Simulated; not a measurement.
## Quasiparticle gap of Si2WN4 (MoSi2N4-type monolayer)

Aim: the quasiparticle gap of Si2WN4 (MoSi2N4-type monolayer), starting from PBE.

Program: an electronic-structure code. Level of theory: PBE, then G0W0 on it, plane waves, PAW. Results are calculated unless marked as measured.

### 1. The structure

The cell holds 7 atoms: 1 W, 4 N and 2 Si. Its edges and angles: a = 2.978 Å, b = 2.978 Å, c = 41.200 Å, α = 90.0°, β = 90.0°, γ = 120.0°. It derives from N4Si2W1. Vacuum lies along c.

As a file:

```cif
data_structure
_symmetry_space_group_name_H-M 'P 1'
_symmetry_Int_Tables_number 1
_cell_length_a 2.9776
_cell_length_b 2.9776
_cell_length_c 41.2000
_cell_angle_alpha 90.000
_cell_angle_beta 90.000
_cell_angle_gamma 120.000
_cell_volume 316.35
loop_
_atom_site_label
_atom_site_type_symbol
_atom_site_fract_x
_atom_site_fract_y
_atom_site_fract_z
_atom_site_occupancy
W1 W 0.00000 0.00000 0.50000 1
N2 N 0.33333 0.66667 0.53535 1
N3 N 0.33333 0.66667 0.46465 1
Si4 Si 0.33333 0.66667 0.57704 1
Si5 Si 0.33333 0.66667 0.42296 1
N6 N 0.66667 0.33333 0.58471 1
N7 N 0.66667 0.33333 0.41529 1
```

The start is a generated structure, not a measured one. Spin-orbit coupling is left out unless a step names it. The Coulomb interaction is cut off across the vacuum.

### 2. Relaxing the structure

A relaxation at this level of theory: leftover forces would pass straight into the levels.

This step: DFT, PBE, plane waves, PAW; PAW set soft_1.

input.yaml

```yaml
crystal:
  lattice:
    - [2.9776314, 0.0, 0.0]
    - [-1.4888157, 2.5787044355, 0.0]
    - [0.0, 0.0, 41.2]
  atoms:
    - { symbol: W, position: [0.0, 0.0, 0.5] }
    - { symbol: "N", position: [0.3333333333, 0.6666666667, 0.5353536311] }
    - { symbol: "N", position: [0.3333333333, 0.6666666667, 0.4646463689] }
    - { symbol: Si, position: [0.3333333333, 0.6666666667, 0.5770380971] }
    - { symbol: Si, position: [0.3333333333, 0.6666666667, 0.4229619029] }
    - { symbol: "N", position: [0.6666666667, 0.3333333333, 0.5847135283] }
    - { symbol: "N", position: [0.6666666667, 0.3333333333, 0.4152864717] }
  periodic: [true, true, false]
kpoints:
  mp_grid: { grid: [9, 9, 1] }
hamiltonian:
  xc: pbe
  pseudopotentials: { kind: paw, paw: { folder: soft_1 } }
scf:
  occupations: { method: fermi_dirac, width: 0.02 }
relax:
  f_tol: 0.01
  max_steps: 100
  cell: {}
```

Command:

```console
> dft run input.yaml --threads 3 --pin off --max-ram 92160MiB --backend cuda --events-out ev --progress --plain --runs-dir out --devices 1 --max-vram 13GiB
```

Numbers of over 12 decimals in the logs are rounded to 6 here.

What it wrote:

```text
GPUs: using 1 of 1 available (devices: 1).
Engine: dft, x86_64-unknown-linux-gnu
Pseudopotentials: kind: paw
Pseudopotential: W, paw, valence charge 14, recommended cutoff 420 eV (normal), soft_1/W.paw
Pseudopotential: N, paw, valence charge 5, recommended cutoff 420 eV (normal), soft_1/N.paw
Pseudopotential: Si, paw, valence charge 4, recommended cutoff 420 eV (normal), soft_1/Si.paw
Functional definition: PBE
  parameter kappa = 0.804
  parameter beta = 0.066725
  exchange = pbe_x(kappa = kappa, mu = beta*pi^2/3)
  correlation = pbe_c(beta = beta)
device memory: the entry about to start is reckoned to put 1.9 GiB on a device that reports 66.6 GiB free (of which the cap on the GPU budget leaves the run 13.0 GiB)
GPU FFT provider: cuFFT
GPU libraries: cuBLAS 13.8.2, cuFFT 12.4.0, cuSOLVER 12.3.4
Crystal: 7 atoms, lattice volume = 316.351 Å³
Basis set: ecut = 420 eV, 6017 PW (Γ), exchange–correlation on 40×40×576 points (8 copies of the dense FFT grid, shifted against one another)
Bands: 28, of which v1, the nominal top of the filled ones, is band 21 counted from 1 (20 counted from 0)
Symmetry: 12 space group operations
Space group: P-6m2 (ITA 187), of the structure as read, at distance tolerance 6.8e-5 Å
k-points: 12 of 81 (time reversal used)
Non-local potential: W, projectors of the file, l = 0: 3, l = 1: 2, l = 2: 2, l = 3: 1
Non-local potential: N, projectors of the file, l = 0: 2, l = 1: 2, l = 2: 1
Non-local potential: Si, projectors of the file, l = 0: 2, l = 1: 2, l = 2: 1
PAW form: soft (Blöchl's): semilocal exchange-correlation on the pseudo side does not see the compensation charge
PAW one-centre angular grid: W, 590 points (default); XC on 64 Gauss nodes
PAW one-centre angular grid: N, 110 points (default); XC on 64 Gauss nodes
PAW one-centre angular grid: Si, 110 points (default); XC on 64 Gauss nodes
Initial density: superposition of atomic densities (neutral atoms: chi_scale 0, normalization atom)
Initial wavefunctions: pseudopotential atomic-orbital guess
GPU buffer pool allocated for 115200 grid points (all kernels)
GPU transforms: local potential and band sums: pruned to the plane-wave sphere, on 20×20×288
Functional: x = pbe(κ = 0.804, μ = 0.219515), c = pbe(β = 0.066725)
SCF iter   1: F=—  HF=-13206.782544 eV  |F-HF|=—  |Δ(HF+E_count)|=         —  Δρ=9.09e-2  dr2=3.27e1  ethr=3.10e-3  ⟨swp⟩=18.2  Hψ=3260  notcnv=0
preconditioner: auto → Resta (q_TF=auto, 1.949 Å⁻¹)  ε∞=1.9  [insulator: Δε(μ)=1.426 eV  Ē_g=12.910 eV  σ=0.020 eV  W_gap=1.00  n_scr=24 (ndim 8)  ℏωp=12.2 eV  f_vac=0.731  D(μ)=0.00/eV (n_scr^D=0)  ε∞_Penn≈1.9  vacuum switching on, ρ_ref=1.2e-2 e/Å³]
SCF iter   2: F=—  HF=-13201.995848 eV  |F-HF|=—  |Δ(HF+E_count)|=    4.79e0  Δρ=6.88e-2  dr2=2.94e1  ethr=3.10e-3  ⟨swp⟩=5.4  Hψ=1304  notcnv=0  defer=36
SCF iter   3: F=—  HF=-13198.939126 eV  |F-HF|=—  |Δ(HF+E_count)|=    3.06e0  Δρ=2.47e-2  dr2=3.37e0  ethr=3.10e-3  ⟨swp⟩=5.2  Hψ=1031  notcnv=0  defer=12
SCF iter   4: F=—  HF=-13198.448512 eV  |F-HF|=—  |Δ(HF+E_count)|=   4.91e-1  Δρ=1.20e-2  dr2=4.25e-1  ethr=3.10e-3  ⟨swp⟩=3.2  Hψ=732  notcnv=0  defer=12
SCF iter   5: F=—  HF=-13198.435186 eV  |F-HF|=—  |Δ(HF+E_count)|=   1.33e-2  Δρ=4.48e-3  dr2=1.31e-1  ethr=1.01e-3  ⟨swp⟩=3.4  Hψ=855  notcnv=0  defer=12
SCF iter   6: F=—  HF=-13198.417867 eV  |F-HF|=—  |Δ(HF+E_count)|=   1.73e-2  Δρ=2.39e-3  dr2=3.79e-2  ethr=3.12e-4  ⟨swp⟩=3.0  Hψ=560  notcnv=0  defer=12
SCF iter   7: F=—  HF=-13198.413163 eV  |F-HF|=—  |Δ(HF+E_count)|=   4.70e-3  Δρ=2.69e-4  dr2=5.59e-4  ethr=9.01e-5  ⟨swp⟩=3.8  Hψ=705  notcnv=0  defer=12
SCF iter   8: F=—  HF=-13198.413057 eV  |F-HF|=—  |Δ(HF+E_count)|=   1.06e-4  Δρ=1.14e-4  dr2=2.76e-5  ethr=1.33e-6  ⟨swp⟩=3.2  Hψ=802  notcnv=0  defer=12
SCF iter   9: F=—  HF=-13198.413374 eV  |F-HF|=—  |Δ(HF+E_count)|=   3.17e-4  Δρ=4.65e-5  dr2=1.10e-5  ethr=6.56e-8  ⟨swp⟩=3.1  Hψ=720  notcnv=0  defer=12
SCF iter  10: F=—  HF=-13198.413372 eV  |F-HF|=—  |Δ(HF+E_count)|=   1.94e-6  Δρ=2.72e-5  dr2=2.38e-6  ethr=2.61e-8  ⟨swp⟩=3.1  Hψ=644  notcnv=0  defer=12
SCF iter  11: F=—  HF=-13198.413371 eV  |F-HF|=—  |Δ(HF+E_count)|=   3.02e-7  Δρ=7.18e-6  dr2=1.98e-7  ethr=5.67e-9  ⟨swp⟩=3.3  Hψ=684  notcnv=0  defer=12
SCF iter  12: F=-13198.413371 eV  HF=-13198.413371 eV  |F-HF|=6.57e-9  |Δ(HF+E_count)|=   8.27e-9  Δρ=2.10e-6  dr2=1.84e-8  ethr=2.38e-10  ⟨swp⟩=7.1  Hψ=1578  notcnv=0
SCF 1 converged in 12 iterations: F = -13198.413371 eV  dr2 = 1.84e-8
  greatest PAW one-centre occupation: 0.999 electrons in one spin orbital (limit 2), on the W atom at site 0 (counted from 0), in its partial waves of l = 0
relax step   1: F+E_penalty+E_count = -13198.41337132 eV  Δ(F+E_penalty+E_count) = +0.000e0 eV  max|allowed force component| = 5.094e0 eV/Å  Δτ_max = 0.0000 Å  P = -13.609 N/m  Ω = 316.351 Å³  fix = [c, alpha, beta]  reactions: c -0.000 N/m  (12 SCF iters, dr2 threshold 1.00e-7 eV, accepted)
[... from here on, the SCF cycles and remarks between the steps are left out ...]
relax step   2: F+E_penalty+E_count = -13200.00023488 eV  Δ(F+E_penalty+E_count) = -1.587e0 eV  max|allowed force component| = 5.260e-1 eV/Å  Δτ_max = 0.1947 Å  P = -5.771 N/m  Ω = 308.739 Å³  energy of the carried Pulay correction = +3.090e-3 eV  fix = [c, alpha, beta]  reactions: c -0.000 N/m  (8 SCF iters, dr2 threshold 7.00e-7 eV, accepted)
relax step   3: F+E_penalty+E_count = -13200.05246595 eV  Δ(F+E_penalty+E_count) = -5.223e-2 eV  max|allowed force component| = 2.200e-1 eV/Å  Δτ_max = 0.0461 Å  P = +1.447 N/m  Ω = 301.901 Å³  energy of the carried Pulay correction = +5.930e-3 eV  fix = [c, alpha, beta]  reactions: c +0.000 N/m  (7 SCF iters, dr2 threshold 7.00e-7 eV, accepted)
relax step   4: F+E_penalty+E_count = -13200.05481877 eV  Δ(F+E_penalty+E_count) = -2.353e-3 eV  max|allowed force component| = 2.864e-2 eV/Å  Δτ_max = 0.0070 Å  P = +0.009 N/m  Ω = 303.079 Å³  energy of the carried Pulay correction = +5.436e-3 eV  fix = [c, alpha, beta]  reactions: c +0.000 N/m  (5 SCF iters, dr2 threshold 7.00e-7 eV, accepted)
relax step   5: F+E_penalty+E_count = -13200.05483241 eV  Δ(F+E_penalty+E_count) = -1.364e-5 eV  max|allowed force component| = 8.490e-3 eV/Å  Δτ_max = 0.0013 Å  P = -0.005 N/m  Ω = 303.106 Å³  energy of the carried Pulay correction = +5.424e-3 eV  fix = [c, alpha, beta]  reactions: c -0.000 N/m  (4 SCF iters, dr2 threshold 5.13e-8 eV, accepted)
relax step   6: F+E_penalty+E_count = -13200.05072256 eV  Δ(F+E_penalty+E_count) = +4.110e-3 eV  max|allowed force component| = 8.309e-3 eV/Å  Δτ_max = 0.0000 Å  P = -0.129 N/m  Ω = 303.106 Å³  fix = [c, alpha, beta]  reactions: c -0.000 N/m  stress off target by 1.29e-1 N/m on what of the cell is left free  SCF on the basis re-selected at this cell (its energy is not comparable with the rows above)  (7 SCF iters)
relax step   7: F+E_penalty+E_count = -13200.05079592 eV  Δ(F+E_penalty+E_count) = -7.336e-5 eV  max|allowed force component| = 2.606e-3 eV/Å  Δτ_max = 0.0004 Å  P = +0.024 N/m  Ω = 302.966 Å³  energy of the carried Pulay correction = +5.820e-5 eV  fix = [c, alpha, beta]  reactions: c +0.000 N/m  (5 SCF iters, dr2 threshold 1.45e-8 eV, accepted)
relax step   8: F+E_penalty+E_count = -13200.05076388 eV  Δ(F+E_penalty+E_count) = +3.205e-5 eV  max|allowed force component| = 2.640e-3 eV/Å  Δτ_max = 0.0000 Å  P = +0.023 N/m  Ω = 302.966 Å³  fix = [c, alpha, beta]  reactions: c +0.000 N/m  stress off target by 2.30e-2 N/m on what of the cell is left free  SCF on the basis re-selected at this cell (its energy is not comparable with the rows above)  (7 SCF iters)
basis re-selected at this cell: Δ(F+E_penalty+E_count) = +3.205e-5 eV, ΔP = -0.001 N/m vs the last step (what re-selecting the basis moved, of the pressure what is left beyond the Pulay correction that the steps carried, after the strain that the cell walked since its last selection, with what the two solves' SCF thresholds leave and, on support functions, any second-order correction that the steps lacked; it is no m [...]
SCF converged after 7 iterations
Free energy (F): -13200.050764 eV
Harris-Foulkes:  -13200.050764 eV  (|F-HF|=1.82e-12)
Internal energy: -13200.050764 eV  (E = F + TS)
E sigma→0 (E₀):  -13200.050764 eV
Fermi energy:    -4.095943 eV
--- Per-component energies (eV) ---
  E_band       = -858.684349
  E_kinetic    = 1034.300215
  E_local      = -168142.951038  (includes V_loc(G=0)·N_el)
  E_nonlocal   = 155.700568
  E_hartree    = 83487.366009
  E_xc         = -622.253930
  E_vxc        = -633.498610  (∫ρ·V_xc dr)
  E_paw        = -10113.680657  (= ΣΔE_a)
  E_vpaw       = -246.971458  (= ΣTr[D̂ρ^β])
  E_aug_tail   = 0.003772  (compensation charges beyond the density's cutoff)
  E_ewald      = 81001.464297
  E_smearing   = -0.000000  (= −TS)
  E_closure    = -0.000000  (closes the sum)
  Σ components = -13200.050764   (vs F -13200.050764, Δ=0.00e0)
--- Forces (eV/Å), atoms counted from 1 ---
  atom   1  W      0.00000000     0.00000000     0.00000000
  atom   2  N     -0.00000000    -0.00000000    -0.00095439
  atom   3  N     -0.00000000    -0.00000000     0.00095439
  atom   4  Si     0.00000000    -0.00000000    -0.00129813
  atom   5  Si     0.00000000    -0.00000000     0.00129813
  atom   6  N      0.00000000     0.00000000     0.00264048
  atom   7  N      0.00000000     0.00000000    -0.00264048
  max |Σ_I F_I| component: 9.25e-16 eV/Å
--- 2D stress c σ (N/m, compression-positive) ---
        0.023002      -0.000000       0.000000
        0.000000       0.023002       0.000000
        0.000000       0.000000       0.000000
  P = ½ c Tr σ = 0.0230 N/m
--- Band table (eV; the first three rows and the last of 12) ---
  k-point 0: bands = [... 17 lower, -7.8827, -7.8827, -7.7439, -5.1134, -2.2234, -2.2234, -1.5604 (-1.5604°), -1.5468 (-1.5468°), ... 3 higher]
  k-point 1: bands = [... 17 lower, -8.1521, -8.1181, -7.5678, -5.3797, -2.4402, -2.2166, -1.7346, -1.2030 (-1.2030°), ... 3 higher]
  k-point 2: bands = [... 17 lower, -8.6336, -8.5109, -7.6584, -6.1476, -2.2533, -2.1162, -1.5334, -0.4653 (-0.4653°), ... 3 higher]
  k-point 11: bands = [... 17 lower, -8.5115, -7.9059, -7.6158, -5.4170, -3.0646, -0.4998, -0.0416, 0.2027, ... 3 higher]
  ° read free of the cell's end (the report's vacuum.weakly_bound_levels)
--- Relaxed structure (6 steps of the walk, 6 accepted, 2 SCFs on fresh bases) ---
  F+E_penalty+E_count = -13200.05076388 eV   max|allowed force component| = 2.640e-3 eV/Å   (the final SCF, on the basis selected at the relaxed cell)
  cell:  # Å, volume = 302.9664 Å³
    - [2.913958, 0, 0.0]
    - [-1.456979, 2.523562, 0.0]
    - [0.0, 0.0, 41.2]
  atoms:
    - { symbol: W, position: [-4.7580986768957147e-17, -5.2867763078234667e-17, 0.500000] }
    - { symbol: N, position: [0.333333, 0.666667, 0.530443] }
    - { symbol: N, position: [0.333333, 0.666667, 0.469557] }
    - { symbol: Si, position: [0.333333, 0.666667, 0.572861] }
    - { symbol: Si, position: [0.333333, 0.666667, 0.427139] }
    - { symbol: N, position: [0.666667, 0.333333, 0.585098] }
    - { symbol: N, position: [0.666667, 0.333333, 0.414902] }
```

Wall time 9.5 s (1 × NVIDIA H100 80GB HBM3 (shared by 6 runs) with 3 threads of AMD EPYC 7R13 (Zen 3), shared host); peak memory 0.98 GiB; 11 s of CPU time.

Relaxation path:

```csv
step,energy less that of the first step (eV),largest force component (eV/Å),volume (Å³)
1,0.0000,5.0940,316.35
2,-1.5869,0.5260,308.74
3,-1.6391,0.2200,301.90
4,-1.6414,0.0286,303.08
5,-1.6415,0.0085,303.11
6*,-1.6374,0.0083,303.11
7,-1.6374,0.0026,302.97
8*,-1.6374,0.0026,302.97
```

Relaxation steps marked * repeat the geometry before them on a plane-wave basis chosen anew for their cell, so energy and pressure can jump there.

The run keeps the 12 symmetry operations that it works with, so distortions that break them were not tested.

| cell as run | before | after | change |
| --- | --- | --- | --- |
| a (Å) | 2.978 | 2.914 | -2.1 % |
| b (Å) | 2.978 | 2.914 | -2.1 % |

The atoms that moved most (Å, along periodic axes as changes of fractional coordinates times the final cell, across vacuum about the mean position):

| atom | dx | dy | dz | length |
| --- | --- | --- | --- | --- |
| N2 | 0.000 | 0.000 | -0.202 | 0.202 |
| N3 | 0.000 | 0.000 | 0.202 | 0.202 |
| Si4 | 0.000 | 0.000 | -0.172 | 0.172 |
| Si5 | 0.000 | 0.000 | 0.172 | 0.172 |
| N7 | 0.000 | 0.000 | -0.016 | 0.016 |
| N6 | 0.000 | 0.000 | 0.016 | 0.016 |

Final coordinates:

```cif
data_structure
_symmetry_space_group_name_H-M 'P 1'
_symmetry_Int_Tables_number 1
_cell_length_a 2.9140
_cell_length_b 2.9140
_cell_length_c 41.2000
_cell_angle_alpha 90.000
_cell_angle_beta 90.000
_cell_angle_gamma 120.000
_cell_volume 302.97
loop_
_atom_site_label
_atom_site_type_symbol
_atom_site_fract_x
_atom_site_fract_y
_atom_site_fract_z
_atom_site_occupancy
W1 W 0.00000 0.00000 0.50000 1
N2 N 0.33333 0.66667 0.53044 1
N3 N 0.33333 0.66667 0.46956 1
Si4 Si 0.33333 0.66667 0.57286 1
Si5 Si 0.33333 0.66667 0.42714 1
N6 N 0.66667 0.33333 0.58510 1
N7 N 0.66667 0.33333 0.41490 1
```

(Part 1 of 3 ends here.)

[Paths, hosts, dates, memory and timing lines, banners, echoed tables and standing remarks are left out of the program output.]

[Logs are printed without paths, hosts, clocks, repeated set-up lines and the standing remarks that a program may print on its own settings, such as how far it seeks lower states.]

[Runs of the session that timed out or met a known fault of the program may be left out.]

[Cells called generated may have been cut or substituted from an entry of the Crystallography Open Database or the Materials Project.]

[Hosts, paths, dates, database ids (printed as entryN), source tags and the programs' standing remarks are cut or masked in the printed files.]
